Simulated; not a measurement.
# A breaking trace: apex to apex contact, between Cu (111) faces with pyramids, part 3 of 3

When does the contact break, and what does it conduct before?

DFT PBE, plane waves, PAW; relaxation of a junction, electrodes held but for their tips (the session's first sound run).

So far, conductance of the junction (G₀): step 3 (transmission between the leads, displacement 0 Å) 0.973; step 9 (displacement 0.9 Å) 0.667; step 11 (displacement 1.2 Å) 0.443; step 13 (displacement 1.5 Å) 0.268; step 15 (displacement 1.9 Å) 0.131.

## (17) The series together

Times are for 1 × NVIDIA GB200 with 16 threads of Arm Neoverse V2, shared host. The series side by side:

| no. | displacement (Å) | energy at zero smearing less the lowest (eV) | time | memory (GiB) |
| --- | --- | --- | --- | --- |
| 1 | 0 | 0 | 3.4 s | 1.6 |
| 2 | 0.3 | 0.1614 | 2.7 s | 1.5 |
| 3 | 0.6 | 0.3925 | 3.5 s | 1.5 |
| 4 | 0.9 | 0.6160 | 5.4 s | 1.5 |
| 5 | 1.2 | 0.7569 | 5.1 s | 1.5 |
| 6 | 1.5 | 0.8291 | 3.7 s | 1.5 |
| 7 | 1.9 | 0.8749 | 3.7 s | 1.5 |
| 8 | 2.4 | 0.8891 | 4.4 s | 1.6 |

## (18) Transmission between the leads, displacement 2.4 Å

This step: DFT PBE, plane waves, PAW; transmission of a junction between electrodes.

input.yaml reads:

```yaml
crystal:
  lattice:
    - [7.7003928471, 0.0, 0.0]
    - [3.8501964236, 6.6687358247, 0.0]
    - [0.0, 0.0, 23.2787417418]
  atoms:
    - { symbol: Cu, position: [0.722222222, 0.722222222, 1.0e-10] }
    - { symbol: Cu, position: [0.722222222, 0.055555556, 1.0e-10] }
    - { symbol: Cu, position: [0.722222222, 0.388888889, 1.0e-10] }
    - { symbol: Cu, position: [0.055555556, 0.722222222, 1.0e-10] }
    - { symbol: Cu, position: [0.0555555557, 0.0555555557, 1.0e-10] }
    - { symbol: Cu, position: [0.0555555557, 0.3888888887, 1.0e-10] }
    - { symbol: Cu, position: [0.388888889, 0.722222222, 1.0e-10] }
    - { symbol: Cu, position: [0.3888888887, 0.0555555557, 1.0e-10] }
[... 50 atom lines left out ...]
    - { symbol: Cu, position: [0.944444444, 0.277777778, 0.9099701561] }
    - { symbol: Cu, position: [0.277777778, 0.611111111, 0.9099701561] }
    - { symbol: Cu, position: [0.277777778, 0.944444444, 0.9099701561] }
    - { symbol: Cu, position: [0.277777778, 0.277777778, 0.9099701561] }
kpoints:
  mp_grid: { grid: [4, 4, 1] }
scf:
  occupations: { method: fermi_dirac, width: 0.1 }
hamiltonian:
  xc: pbe
output:
  transmission:
    leads: [[53, 0]]
    e_range: [-0.42, 0.42]
    de: 0.035
    kmesh: [4, 4]
  write_potential: true
  write_density: true
  volumetric_format: npy
```

Launch:

```sh
$ dft run input.yaml --threads 16 --pin off --max-ram 61440MiB --backend cuda --events-out ev --progress --plain --runs-dir out --max-vram 78GiB
```

Run time: 44 s. Hardware: 1 × NVIDIA GB200 with 16 threads of Arm Neoverse V2, shared host; peak memory 4.9 GiB.

The conductance is 0.0479 G₀. The conductance is 0.37 times that of the last run that gave one. The lead's Hamiltonian steps by 34.9 meV, which the program calls too much for a lead. The largest term of the program's error estimate is 26 %, from the steps of its leads' Hamiltonians or their offsets.

## (19) Side by side

Times are for 1 × NVIDIA GB200 with 16 threads of Arm Neoverse V2, shared host. Results by setting:

| no. | displacement (Å) | conductance at 300 K (G₀) | time | memory (GiB) |
| --- | --- | --- | --- | --- |
| 1 | 0 | 0.9734 | 34 s | 4.8 |
| 2 | 0.3 | 0.9191 | 33 s | 4.9 |
| 3 | 0.6 | 0.8379 | 2.3 min | 8.7 |
| 4 | 0.9 | 0.6670 | 48 s | 4.8 |
| 5 | 1.2 | 0.4432 | 43 s | 4.9 |
| 6 | 1.5 | 0.2683 | 39 s | 4.9 |
| 7 | 1.9 | 0.1309 | 35 s | 4.9 |
| 8 | 2.4 | 0.04791 | 44 s | 4.9 |

The runs together. Transmission against energy, zero at the Fermi level:

| energy (eV) | 0 | 0.3 | 0.9 | 1.2 | 1.9 | 2.4 |
| --- | --- | --- | --- | --- | --- | --- |
| -0.420 | 0.994 | 0.968 | 0.714 | 0.447 | 0.118 | 0.0400 |
| -0.385 | 0.990 | 0.963 | 0.73 | 0.468 | 0.127 | 0.0435 |
| -0.350 | 0.984 | 0.958 | 0.747 | 0.49 | 0.137 | 0.0476 |
| -0.315 | 0.976 | 0.953 | 0.767 | 0.516 | 0.150 | 0.0527 |
| -0.280 | 0.966 | 0.946 | 0.786 | 0.545 | 0.166 | 0.0590 |
| -0.245 | 0.951 | 0.935 | 0.809 | 0.582 | 0.187 | 0.0678 |
| -0.210 | 0.929 | 0.917 | 0.813 | 0.607 | 0.209 | 0.0781 |
| -0.175 | 0.893 | 0.884 | 0.817 | 0.642 | 0.247 | 0.0963 |
| -0.140 | 0.806 | 0.796 | 0.767 | 0.663 | 0.335 | 0.147 |
| -0.105 | 0.760 | 0.795 | 0.845 | 0.591 | 0.168 | 0.0608 |
| -0.070 | 0.912 | 0.965 | 0.746 | 0.477 | 0.134 | 0.0482 |
| -0.035 | 1.00 | 0.972 | 0.679 | 0.441 | 0.126 | 0.0457 |
| 0.000 | 1.00 | 0.946 | 0.630 | 0.420 | 0.123 | 0.0445 |
| 0.035 | 0.967 | 0.889 | 0.637 | 0.426 | 0.127 | 0.0464 |
| 0.070 | 0.946 | 0.868 | 0.657 | 0.458 | 0.144 | 0.0527 |
| 0.105 | 0.928 | 0.854 | 0.638 | 0.440 | 0.137 | 0.0512 |
| 0.140 | 0.917 | 0.846 | 0.642 | 0.448 | 0.143 | 0.0537 |
| 0.175 | 0.910 | 0.843 | 0.646 | 0.456 | 0.149 | 0.0564 |
| 0.210 | 0.907 | 0.841 | 0.650 | 0.462 | 0.153 | 0.0583 |
| 0.245 | 0.906 | 0.843 | 0.656 | 0.470 | 0.159 | 0.0612 |
| 0.280 | 0.909 | 0.849 | 0.655 | 0.475 | 0.163 | 0.0634 |
| 0.315 | 0.909 | 0.849 | 0.666 | 0.484 | 0.169 | 0.0664 |
| 0.350 | 0.913 | 0.853 | 0.673 | 0.492 | 0.174 | 0.0692 |
| 0.385 | 0.918 | 0.859 | 0.679 | 0.499 | 0.179 | 0.0718 |
| 0.420 | 0.924 | 0.866 | 0.685 | 0.506 | 0.184 | 0.0745 |

## (20) What came out

| Quantity | Value |
| --- | --- |
| conductance at 0 Å | 0.973 G₀ |
| conductance at 0.3 Å | 0.919 G₀ |
| conductance at 0.6 Å | 0.838 G₀ |
| conductance at 0.9 Å | 0.667 G₀ |
| conductance at 1.2 Å | 0.443 G₀ |
| conductance at 1.5 Å | 0.268 G₀ |
| conductance at 1.9 Å | 0.131 G₀ |
| conductance at 2.4 Å | 0.0479 G₀ |
| largest mean force between two steps, from the relaxed energies | 1.23 nN |

**Reading.** Along the trace the conductance goes from 0.973 G₀ to 0.0479 G₀. The mean force, from the relaxations' energies at zero smearing, peaks at 1.23 nN between 0.3 and 0.6 Å and falls to 0.05 nN by the last step, so the contact gives way after its peak and the current then tunnels. Over the last step the conductance falls by a factor 2.7 while the apex atoms part by 0.54 Å, or 1.9 per Å; vacuum tunnelling through a barrier of 4 to 5 eV gives about 2 per Å. From the first step to the last, the distance that grows most is that between the two tip atoms, from 2.43 to 5.03 Å. Only 8 atoms are free, and every relaxation keeps 12 symmetry operations or more, which bars some slips and sideways moves. On the relaxations' thin mesh such forces are good to some tenths of a nN. Each step is relaxed from the one before without thermal motion; a real trace also samples thermal rearrangements. Transport is coherent and elastic here: the atoms are frozen, so scattering by vibrations plays no part. The free region is short: held atoms still bear up to 0.4 eV/Å after a relaxation. In 8 runs the program finds the step of the lead's Hamiltonian too large, so longer leads may change the transmission. One term of the program's error estimate for a conductance, of a junction or of the perfect wire, reaches 121 % in this session.

[Logs are printed without paths, hosts, clocks, repeated set-up lines and the standing remarks that a program may print on its own settings, such as how far it seeks lower states.]

[Hosts, paths, dates, database ids (printed as entryN), source tags and the programs' standing remarks are cut or masked in the printed files.]
